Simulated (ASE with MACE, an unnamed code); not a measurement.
# Mn in place of Cu at several sites of Σ13 (320)[001] symmetric tilt boundary in Cu with 13 % Al, 0 of 10 solute atoms at the boundaries (76 atoms)

Aim: make Mn in place of Cu at several sites of Σ13 (320)[001] symmetric tilt boundary in Cu with 13 % Al, 0 of 10 solute atoms at the boundaries (76 atoms), relax each, and compare their energies.

Method: Kohn-Sham DFT, PBE, PAW (set soft_2), plane waves, in the unnamed code.

**1. The starting structure**

The cell holds 76 atoms: 66 Cu and 10 Al. Its edges and angles: a = 7.370 Å, b = 6.894 Å, c = 19.810 Å, α = 90.0°, β = 90.0°, γ = 74.5°. It derives from Cu and Al. Two grains of Cu, mirror images, two boundaries a cell, the joint chosen and relaxed with the MACE-MP-0b2 potential; the cell scaled by Vegard's rule for 10 Al among 76 atoms, 0 of them put at random on the 25 sites nearest the other grain and the rest on the 25 sites farthest from it; atoms relaxed with that potential at fixed cell. Lattice constants are starting values near those of PBE. Regions: lower grain, 42 atoms (34 Cu and 8 Al); upper grain, 34 atoms (32 Cu and 2 Al).

**2. Single point at the start**

A single point comes first, to see the forces before anything moves.

File input.yaml:

```yaml
crystal:
  lattice:
    - [7.36996, 0.0, 0.0]
    - [1.84249, 6.64319, 0.0]
    - [0.0, 0.0, 19.8096]
  atoms:
    - { symbol: Cu, position: [0.19001, 0.24764, 0.99737] }
    - { symbol: Cu, position: [0.28991, 0.8369, 0.9934] }
    - { symbol: Cu, position: [0.38162, 0.46416, 0.05504] }
    - { symbol: Cu, position: [0.49421, 0.07322, 0.06097] }
    - { symbol: Cu, position: [0.07098, 0.69553, 0.08444] }
    - { symbol: Cu, position: [0.18042, 0.30299, 0.1235] }
    - { symbol: Al, position: [0.27049, 0.92173, 0.12425] }
    - { symbol: Cu, position: [0.36538, 0.54717, 0.17468] }
    - { symbol: Cu, position: [0.46396, 0.14496, 0.19601] }
    - { symbol: Al, position: [0.06014, 0.77278, 0.22094] }
    - { symbol: Cu, position: [0.15498, 0.39586, 0.24916] }
    - { symbol: Al, position: [0.24237, 0.02964, 0.28004] }
    - { symbol: Cu, position: [0.34145, 0.64081, 0.30375] }
    - { symbol: Cu, position: [0.45546, 0.22681, 0.32364] }
    - { symbol: Al, position: [0.03655, 0.85563, 0.37214] }
    - { symbol: Cu, position: [0.14592, 0.46194, 0.37495] }
    - { symbol: Cu, position: [0.22726, 0.08008, 0.41839] }
    - { symbol: Cu, position: [0.3264, 0.69895, 0.44104] }
    - { symbol: Cu, position: [0.42316, 0.30826, 0.44458] }
    - { symbol: Cu, position: [0.01767, 0.9306, 0.50727] }
    - { symbol: Cu, position: [0.12232, 0.51222, 0.5025] }
    - { symbol: Cu, position: [0.3805, 0.46518, 0.93804] }
    - { symbol: Cu, position: [0.48371, 0.0743, 0.9321] }
    - { symbol: Cu, position: [0.07485, 0.70051, 0.90713] }
    - { symbol: Cu, position: [0.17308, 0.30559, 0.87262] }
    - { symbol: Cu, position: [0.26823, 0.91991, 0.85936] }
    - { symbol: Cu, position: [0.36365, 0.54773, 0.82015] }
    - { symbol: Cu, position: [0.45956, 0.15372, 0.80443] }
    - { symbol: Cu, position: [0.05781, 0.77055, 0.77401] }
    - { symbol: Cu, position: [0.15325, 0.385, 0.74992] }
    - { symbol: Cu, position: [0.24792, 0.99588, 0.72639] }
    - { symbol: Cu, position: [0.34704, 0.618, 0.69588] }
    - { symbol: Cu, position: [0.44082, 0.21822, 0.67914] }
    - { symbol: Cu, position: [0.03853, 0.84832, 0.64274] }
    - { symbol: Cu, position: [0.13373, 0.46121, 0.62698] }
    - { symbol: Cu, position: [0.23238, 0.06807, 0.59266] }
    - { symbol: Cu, position: [0.32645, 0.69206, 0.56926] }
    - { symbol: Cu, position: [0.42395, 0.30239, 0.56168] }
    - { symbol: Cu, position: [0.68194, 0.26553, 0.9961] }
    - { symbol: Cu, position: [0.79151, 0.83738, 0.99511] }
    - { symbol: Cu, position: [0.8903, 0.45331, 0.05173] }
    - { symbol: Cu, position: [0.96782, 0.07222, 0.06157] }
    - { symbol: Cu, position: [0.58262, 0.69244, 0.08273] }
    - { symbol: Cu, position: [0.66892, 0.30308, 0.12269] }
    - { symbol: Cu, position: [0.76972, 0.91263, 0.14027] }
    - { symbol: Al, position: [0.86954, 0.52143, 0.16932] }
    - { symbol: Cu, position: [0.96247, 0.14161, 0.19519] }
    - { symbol: Al, position: [0.55341, 0.7716, 0.2208] }
    - { symbol: Cu, position: [0.65099, 0.38876, 0.24848] }
    - { symbol: Cu, position: [0.75139, 0.97966, 0.27634] }
    - { symbol: Al, position: [0.85053, 0.59894, 0.30991] }
    - { symbol: Cu, position: [0.92838, 0.21651, 0.32353] }
    - { symbol: Al, position: [0.53494, 0.86333, 0.37246] }
    - { symbol: Cu, position: [0.62309, 0.47109, 0.37602] }
    - { symbol: Cu, position: [0.7332, 0.08002, 0.41975] }
    - { symbol: Cu, position: [0.82424, 0.70073, 0.44054] }
    - { symbol: Cu, position: [0.92081, 0.3214, 0.44135] }
    - { symbol: Cu, position: [0.51738, 0.9311, 0.50743] }
    - { symbol: Cu, position: [0.62254, 0.51091, 0.50258] }
    - { symbol: Cu, position: [0.88597, 0.46591, 0.93601] }
    - { symbol: Cu, position: [0.97899, 0.07619, 0.93301] }
    - { symbol: Cu, position: [0.57525, 0.69751, 0.90885] }
    - { symbol: Cu, position: [0.67311, 0.30818, 0.87222] }
    - { symbol: Cu, position: [0.77179, 0.92077, 0.85861] }
    - { symbol: Cu, position: [0.86155, 0.54764, 0.81897] }
    - { symbol: Cu, position: [0.9653, 0.14697, 0.80411] }
    - { symbol: Al, position: [0.55299, 0.78404, 0.77669] }
    - { symbol: Al, position: [0.65774, 0.37099, 0.74827] }
    - { symbol: Cu, position: [0.75443, 0.99184, 0.72528] }
    - { symbol: Cu, position: [0.84422, 0.61897, 0.6954] }
    - { symbol: Cu, position: [0.94859, 0.22146, 0.67801] }
    - { symbol: Cu, position: [0.53754, 0.84853, 0.6421] }
    - { symbol: Cu, position: [0.6363, 0.46016, 0.62623] }
    - { symbol: Cu, position: [0.73348, 0.06922, 0.59347] }
    - { symbol: Cu, position: [0.82762, 0.69346, 0.56865] }
    - { symbol: Cu, position: [0.92563, 0.30078, 0.55929] }
kpoints:
  mp_grid: { grid: [2, 2, 1] }
hamiltonian:
  xc: pbe
scf:
  occupations: { method: fermi_dirac, width: 0.1 }
output:
  forces: true
```

Started as:

```sh
$ dft run input.yaml --threads 6 --pin off --max-ram 102400MiB --backend cuda --events-out ev --progress --plain --runs-dir out
```

Numbers of over 12 decimals in the logs are rounded to 6 here.

What it wrote:

```text
[...]
Pseudopotentials: kind: paw
Pseudopotential: Cu, paw, valence charge 19, recommended cutoff 420 eV (normal), Cu.paw
Pseudopotential: Al, paw, valence charge 3, recommended cutoff 420 eV (normal), Al.paw
[... 5 lines on functional and potentials left out ...]
device memory: the entry about to start is reckoned to put 16.6 GiB on a device that reports 78.6 GiB free
GPU FFT provider: cuFFT
GPU libraries: cuBLAS 13.8.2, cuFFT 12.4.0, cuSOLVER 12.3.4
Crystal: 76 atoms, lattice volume = 969.879 Å³
Basis set: ecut = 420 eV, 18961 PW (Γ), exchange–correlation on 100×96×270 points (8 copies of the dense FFT grid, shifted against one another)
Bands: 718, of which v1, the nominal top of the filled ones, is band 642 counted from 1 (641 counted from 0)
Symmetry: 1 space group operations
Space group: P1 (ITA 1), of the structure as read, at distance tolerance 9.9e-5 Å
k-points: 4
[... 5 lines on functional and potentials left out ...]
Initial density: superposition of atomic densities (neutral atoms: chi_scale 0, normalization atom), corrected by the library's trained network
Initial wavefunctions: pseudopotential atomic-orbital guess
GPU buffer pool allocated for 324000 grid points (all kernels)
GPU transforms: local potential and band sums: pruned to the plane-wave sphere, on 50×48×135
[...]
SCF iter   1: F=—  HF=-442637.376293 eV  |F-HF|=—  |Δ(HF+E_count)|=         —  Δρ=3.61e-3  dr2=7.89e-1  ethr=1.77e-3  ⟨swp⟩=5.0  Hψ=8562  notcnv=0  defer=139
preconditioner: auto → Kerker (q_TF=auto, 2.859 Å⁻¹)  [metal: Δε(μ)=0.016 eV  Ē_g=6.740 eV  σ=0.100 eV  W_gap=0.04  n_scr=378 (ndim 8)  ℏωp=32.8 eV  f_vac=0.001  D(μ)=17.65/eV (n_scr^D=90)]
[...]
SCF iter  11: F=—  HF=-442637.358499 eV  |F-HF|=—  |Δ(HF+E_count)|=   1.26e-7  Δρ=1.88e-6  dr2=1.59e-7  ethr=9.06e-11  ⟨swp⟩=2.0  Hψ=5018  notcnv=0  defer=148
SCF iter  12: F=-442637.358499 eV  HF=-442637.358499 eV  |F-HF|=1.23e-8  |Δ(HF+E_count)|=   4.48e-9  Δρ=1.12e-6  dr2=1.51e-8  ethr=7.79e-12  ⟨swp⟩=3.0  Hψ=7424  notcnv=0
SCF 1 converged in 12 iterations: F = -442637.358499 eV  dr2 = 1.51e-8
[...]
SCF converged after 12 iterations
Free energy (F): -442637.358499 eV
Harris-Foulkes:  -442637.358499 eV  (|F-HF|=1.23e-8)
Internal energy: -442636.748594 eV  (E = F + TS)
E sigma→0 (E₀):  -442637.053546 eV
Entropy (-TS):   -0.609905 eV (-8.025 meV/atom)
Fermi energy:    14.727452 eV
--- Per-component energies (eV) ---
[...]
Σ components = -442637.358499   (vs F -442637.358499, Δ=0.00e0)
--- Forces (eV/Å), atoms counted from 1 ---
  atom   1  Cu     0.01102265    -0.01182550     0.08985904
  atom   2  Cu    -0.02754801     0.08421942     0.05279685
  atom   3  Cu     0.01231758     0.07635632     0.10497673
  atom   4  Cu    -0.03713040    -0.01001831     0.00167847
[...]
atom  76  Cu     0.00703845     0.04527994    -0.09190200
  max |Σ_I F_I| component: 4.09e-5 eV/Å
```

Run time: 4.1 s. Hardware: 1 × NVIDIA H100 80GB HBM3 with 6 threads of AMD EPYC 7R13 (Zen 3), shared host; peak memory 1.3 GiB.

That memory is the host's; the program planned 16.6 GiB on the GPU.

The r.m.s. force at the start is 0.045 eV/Å.

**3. Relaxation**

With the cell held, the atoms are moved downhill towards a nearby minimum.

File input.yaml:

```yaml
crystal:
  lattice:
    - [7.36996, 0.0, 0.0]
    - [1.84249, 6.64319, 0.0]
    - [0.0, 0.0, 19.8096]
  atoms:
    [... the 76 atom lines of step 2 ...]
kpoints:
  mp_grid: { grid: [2, 2, 1] }
hamiltonian:
  xc: pbe
scf:
  occupations: { method: fermi_dirac, width: 0.1 }
output:
  forces: true
relax:
  f_tol: 0.05
  max_steps: 150
```

What it wrote:

```text
[...]
GPU FFT provider: cuFFT
GPU libraries: cuBLAS 13.8.2, cuFFT 12.4.0, cuSOLVER 12.3.4
Crystal: 76 atoms, lattice volume = 969.879 Å³
Basis set: ecut = 420 eV, 18961 PW (Γ), exchange–correlation on 100×96×270 points (8 copies of the dense FFT grid, shifted against one another)
Bands: 771, of which v1, the nominal top of the filled ones, is band 642 counted from 1 (641 counted from 0)
Symmetry: 1 space group operations
[...]
k-points: 4
[...]
GPU buffer pool allocated for 324000 grid points (all kernels)
[...]
SCF iter   1: F=—  HF=-442637.378531 eV  |F-HF|=—  |Δ(HF+E_count)|=         —  Δρ=3.63e-3  dr2=7.61e-1  ethr=1.77e-3  ⟨swp⟩=5.0  Hψ=10806  notcnv=0  defer=211
[...]
SCF iter   7: F=—  HF=-442637.358506 eV  |F-HF|=—  |Δ(HF+E_count)|=   7.35e-6  Δρ=5.42e-5  dr2=9.04e-5  ethr=1.87e-8  ⟨swp⟩=2.0  Hψ=5300  notcnv=0  defer=257
SCF iter   8: F=-442637.358484 eV  HF=-442637.358499 eV  |F-HF|=1.47e-5  |Δ(HF+E_count)|=   6.34e-6  Δρ=1.42e-5  dr2=1.51e-5  ethr=4.87e-9  ⟨swp⟩=3.0  Hψ=7951  notcnv=0
SCF 1 converged in 8 iterations: F = -442637.358484 eV  dr2 = 1.51e-5
[...]
relax step   1: F+E_penalty+E_count = -442637.35848449 eV  Δ(F+E_penalty+E_count) = +0.000e0 eV  max|allowed force component| = 1.551e-1 eV/Å  Δτ_max = 0.0000 Å  (8 SCF iters, dr2 threshold 6.25e-5 eV, accepted)
[... from here on, the SCF cycles and remarks between the steps are left out ...]
relax step   2: F+E_penalty+E_count = -442637.39562612 eV  Δ(F+E_penalty+E_count) = -3.714e-2 eV  max|allowed force component| = 1.042e-1 eV/Å  Δτ_max = 0.0214 Å  (9 SCF iters, accepted)
relax step   3: F+E_penalty+E_count = -442637.46057777 eV  Δ(F+E_penalty+E_count) = -6.495e-2 eV  max|allowed force component| = 9.103e-2 eV/Å  Δτ_max = 0.2000 Å  (12 SCF iters, accepted)
relax step   4: F+E_penalty+E_count = -442637.50599957 eV  Δ(F+E_penalty+E_count) = -4.542e-2 eV  max|allowed force component| = 1.777e-1 eV/Å  Δτ_max = 0.2000 Å  (9 SCF iters, dr2 threshold 3.74e-6 eV, accepted)
relax step   5: F+E_penalty+E_count = -442637.56876996 eV  Δ(F+E_penalty+E_count) = -6.277e-2 eV  max|allowed force component| = 2.262e-1 eV/Å  Δτ_max = 0.2000 Å  (8 SCF iters, dr2 threshold 2.41e-5 eV, accepted)
relax step   6: F+E_penalty+E_count = -442637.64966090 eV  Δ(F+E_penalty+E_count) = -8.089e-2 eV  max|allowed force component| = 1.935e-1 eV/Å  Δτ_max = 0.1928 Å  (8 SCF iters, dr2 threshold 5.12e-5 eV, accepted)
relax step   7: F+E_penalty+E_count = -442637.76728651 eV  Δ(F+E_penalty+E_count) = -1.176e-1 eV  max|allowed force component| = 2.805e-1 eV/Å  Δτ_max = 0.1925 Å  (9 SCF iters, dr2 threshold 2.74e-5 eV, accepted)
relax step   8: F+E_penalty+E_count = -442637.87406183 eV  Δ(F+E_penalty+E_count) = -1.068e-1 eV  max|allowed force component| = 2.763e-1 eV/Å  Δτ_max = 0.2000 Å  (8 SCF iters, dr2 threshold 5.76e-5 eV, accepted)
relax step   9: F+E_penalty+E_count = -442637.95898187 eV  Δ(F+E_penalty+E_count) = -8.492e-2 eV  max|allowed force component| = 8.736e-2 eV/Å  Δτ_max = 0.1948 Å  (7 SCF iters, dr2 threshold 7.41e-5 eV, accepted)
relax step  10: F+E_penalty+E_count = -442638.01192841 eV  Δ(F+E_penalty+E_count) = -5.295e-2 eV  max|allowed force component| = 4.854e-2 eV/Å  Δτ_max = 0.1076 Å  (11 SCF iters, accepted)
relax step  11: F+E_penalty+E_count = -442638.01782257 eV  Δ(F+E_penalty+E_count) = -5.894e-3 eV  max|allowed force component| = 9.639e-2 eV/Å  Δτ_max = 0.0560 Å  (10 SCF iters, accepted)
relax step  12: F+E_penalty+E_count = -442638.02118043 eV  Δ(F+E_penalty+E_count) = -3.358e-3 eV  max|allowed force component| = 5.533e-2 eV/Å  Δτ_max = 0.0212 Å  (7 SCF iters, dr2 threshold 2.87e-6 eV, accepted)
relax step  13: F+E_penalty+E_count = -442638.02200910 eV  Δ(F+E_penalty+E_count) = -8.287e-4 eV  max|allowed force component| = 4.367e-3 eV/Å  Δτ_max = 0.0077 Å  (7 SCF iters, accepted)
SCF converged after 7 iterations
Free energy (F): -442638.022009 eV
[...]
Internal energy: -442637.455225 eV  (E = F + TS)
E sigma→0 (E₀):  -442637.738617 eV
Entropy (-TS):   -0.566784 eV (-7.458 meV/atom)
Fermi energy:    14.735248 eV
[...]
Σ components = -442638.022009   (vs F -442638.022009, Δ=0.00e0)
--- Forces (eV/Å), atoms counted from 1 ---
  atom   1  Cu     0.00040230    -0.00104888     0.00202602
  atom   2  Cu    -0.00001915     0.00129441    -0.00114390
  atom   3  Cu    -0.00051622     0.00013382     0.00008548
  atom   4  Cu     0.00055635     0.00171743     0.00162079
[...]
atom  76  Cu     0.00080740    -0.00075401     0.00168536
  max |Σ_I F_I| component: 1.50e-4 eV/Å
--- Relaxed structure (13 steps of the walk, 13 accepted, 0 SCFs on fresh bases) ---
  F+E_penalty+E_count = -442638.02200910 eV   max|allowed force component| = 4.367e-3 eV/Å
  atoms:
    - { symbol: Cu, position: [0.188447, 0.249745, 0.998218] }
    - { symbol: Cu, position: [0.285001, 0.845558, 0.992992] }
    - { symbol: Cu, position: [0.376630, 0.489249, 0.054573] }
    - { symbol: Cu, position: [0.490574, 0.096563, 0.059751] }
[...]
- { symbol: Cu, position: [0.936830, 0.254831, 0.550102] }
```

Run time: 25 s. Hardware: 1 × NVIDIA H100 80GB HBM3 with 6 threads; peak memory 1.4 GiB; 62 s of CPU time.

That memory is the host's; the program planned 16.9 GiB on the GPU.

The relaxation converged after 13 steps, 0.664 eV below its start, with a largest force component of 0.0044 eV/Å.

**4. Single point at the relaxed geometry**

The electronic structure is read at the final geometry, in a run of its own.

File input.yaml:

```yaml
crystal:
  lattice:
    - [7.36996, 0.0, 0.0]
    - [1.84249, 6.64319, 0.0]
    - [0.0, 0.0, 19.8096]
  atoms:
    - { symbol: Cu, position: [0.18845, 0.24974, 0.99822] }
    - { symbol: Cu, position: [0.285, 0.84556, 0.99299] }
    - { symbol: Cu, position: [0.37663, 0.48925, 0.05457] }
    - { symbol: Cu, position: [0.49057, 0.09656, 0.05975] }
    - { symbol: Cu, position: [0.06531, 0.72019, 0.08482] }
    - { symbol: Cu, position: [0.16838, 0.33615, 0.12199] }
    [... 64 atom lines left out ...]
    - { symbol: Cu, position: [0.95622, 0.18451, 0.67346] }
    - { symbol: Cu, position: [0.54878, 0.80423, 0.64579] }
    - { symbol: Cu, position: [0.64601, 0.4163, 0.62234] }
    - { symbol: Cu, position: [0.74511, 0.02477, 0.59633] }
    - { symbol: Cu, position: [0.83827, 0.64652, 0.56966] }
    - { symbol: Cu, position: [0.93683, 0.25483, 0.5501] }
kpoints:
  mp_grid: { grid: [2, 2, 1] }
hamiltonian:
  xc: pbe
scf:
  occupations: { method: fermi_dirac, width: 0.1 }
output:
  forces: true
  stress: true
  populations: true
  dos:
    method: { smearing: { sigma: 0.08 } }
    de: 0.1
    projected:
      site_lists:
        Al: [Al]
        Cu: [Cu]
        lower_grain: [0, 1, 2, 3, 4, 5, 6, 7, 8, 9, 10, 11, 12, 13, 14, 15, 16, 17, 18, 19, 20, 38, 39, 40, 41, 42, 43, 44, 45, 46, 47, 48, 49, 50, 51, 52, 53, 54, 55, 56, 57, 58]
        upper_grain: [21, 22, 23, 24, 25, 26, 27, 28, 29, 30, 31, 32, 33, 34, 35, 36, 37, 59, 60, 61, 62, 63, 64, 65, 66, 67, 68, 69, 70, 71, 72, 73, 74, 75]
  eigenvalues: true
  write_density: true
  write_potential: true
  volumetric_format: npy
```

What it wrote:

```text
[...]
GPU FFT provider: cuFFT
GPU libraries: cuBLAS 13.8.2, cuFFT 12.4.0, cuSOLVER 12.3.4
Crystal: 76 atoms, lattice volume = 969.879 Å³
Basis set: ecut = 420 eV, 18961 PW (Γ), exchange–correlation on 100×96×270 points (8 copies of the dense FFT grid, shifted against one another)
Bands: 771, of which v1, the nominal top of the filled ones, is band 642 counted from 1 (641 counted from 0)
Symmetry: 1 space group operations
[...]
k-points: 4
[...]
GPU buffer pool allocated for 324000 grid points (all kernels)
[...]
SCF iter   1: F=—  HF=-442638.042453 eV  |F-HF|=—  |Δ(HF+E_count)|=         —  Δρ=3.41e-3  dr2=7.00e-1  ethr=1.77e-3  ⟨swp⟩=5.0  Hψ=10794  notcnv=0  defer=262
[...]
SCF iter  12: F=-442638.022009 eV  HF=-442638.022009 eV  |F-HF|=2.71e-8  |Δ(HF+E_count)|=   1.20e-7  Δρ=1.23e-6  dr2=2.65e-8  ethr=7.79e-12  ⟨swp⟩=14.2  Hψ=28214  notcnv=0
SCF 1 converged in 12 iterations: F = -442638.022009 eV  dr2 = 2.65e-8
[...]
SCF converged after 12 iterations
Free energy (F): -442638.022009 eV
[...]
Internal energy: -442637.455226 eV  (E = F + TS)
E sigma→0 (E₀):  -442637.738618 eV
Entropy (-TS):   -0.566783 eV (-7.458 meV/atom)
Fermi energy:    14.735254 eV
[...]
--- Forces (eV/Å), atoms counted from 1 ---
  atom   1  Cu     0.00031584    -0.00091549     0.00200021
  atom   2  Cu     0.00005189     0.00128340    -0.00099786
  atom   3  Cu    -0.00061834     0.00030503     0.00046924
  atom   4  Cu     0.00051007     0.00170065     0.00171361
  atom   5  Cu     0.00034294     0.00002847     0.00050137
  atom   6  Cu    -0.00058799    -0.00121828     0.00014838
  atom   7  Al     0.00058129    -0.00126236    -0.00043512
  atom   8  Cu    -0.00033334     0.00073992    -0.00344567
  atom   9  Cu     0.00060476     0.00128325     0.00166303
  atom  10  Al    -0.00151018     0.00050557    -0.00030312
  atom  11  Cu    -0.00178689    -0.00172424     0.00185006
  atom  12  Al     0.00078810    -0.00410260     0.00075602
  atom  13  Cu    -0.00080742     0.00101925    -0.00070545
  atom  14  Cu    -0.00008602     0.00107720    -0.00335730
[...]
atom  75  Cu     0.00032992    -0.00086183    -0.00065081
  atom  76  Cu     0.00074434    -0.00072182     0.00191025
  max |Σ_I F_I| component: 3.89e-5 eV/Å
--- Stress (GPa, compression-positive) ---
       -1.751973       0.218282       0.098179
        0.218282      -4.055326      -0.981335
        0.098179      -0.981335       1.056052
  P = ⅓ Tr σ = -1.5837 GPa (-15.837 kbar)
--- Band table (eV) ---
[...]
--- Löwdin populations: 76 sites ---
  site symbol       q [e]
     0     Cu     18.8110
     1     Cu     18.7594
     2     Cu     18.8203
[...]
75     Cu     18.8477
  spilling = 0.007779 (of n_electrons = 1284.000000)
```

The job ended after 6.9 s (1 × NVIDIA H100 80GB HBM3 with 6 threads; peak memory 2.1 GiB; 13 s of CPU time).

That memory is the host's; the program planned 18.7 GiB on the GPU.

The run gave:

- free energy: -442638.0220 eV
- free energy per atom: -5824.1845 eV/atom
- SCF cycles: 12
- pressure: -1.584 GPa
- r.m.s. force component: 0.00097 eV/Å
- longest force: 0.00425 eV/Å
- Fermi energy: 14.74 eV
- levels partly filled by over 2 per cent: 28
- spilling of the projection: 0.007779

(Part 1 of 3 ends here.)

[Logs are printed without paths, hosts, clocks, repeated set-up lines and the standing remarks that a program may print on its own settings, such as how far it seeks lower states.]

[Hosts, paths, dates, database ids (printed as entryN), source tags and the programs' standing remarks are cut or masked in the printed files.]
